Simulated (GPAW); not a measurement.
### TlBr (honeycomb monolayer): G0W0 with GPAW, start to end

The cell holds 2 atoms: 1 Tl and 1 Br. Its edges and angles: a = 5.256 Å, b = 5.256 Å, c = 11.400 Å, α = 90.0°, β = 90.0°, γ = 120.0°. Vacuum lies along c.

| Quantity | Value |
| --- | --- |
| method | DFT, PBE, plane waves, PAW (and 1 further level or step) |
| program | GPAW 26.7.0 |
| settings of one run | cutoff 550 eV, GPAW PAW setups 1.2.1 data release, 9×9×1 k-mesh |
| cost | 4 runs, 9.7 min in all on 4 MPI ranks of Arm Neoverse V1, shared host (the runs of this entry) |
| notes | Values taken over the cell’s volume include its vacuum. The start is a generated structure, not a measured one. Limits: no spin-orbit coupling. Bands and cutoff are finite, so the gap is not at the basis limit. The miss can reach some tenths of an eV and take either sign; the mesh is an error of its own. |
| PBE gap | 3.27 eV, indirect |
| G0W0 gap on the mesh | 5.65 eV |
| GW settings | 6×6×1 mesh, 205 bands, screening to 48 eV, full frequency, Hilbert transform |
| known limits | not at the basis limit; no spin-orbit coupling |

G0W0 moves the gap on the mesh from 3.27 eV to 5.65 eV (+2.38 eV), with Z of 0.78 and 0.83 at the edges. Only 3 of the mesh's irreducible points were corrected, so a valley elsewhere could overtake.

[Runs of the session that timed out or met a known fault of the program may be left out.]

[Hosts, paths, dates, database ids (printed as entryN), source tags and the programs' standing remarks are cut or masked in the printed files.]
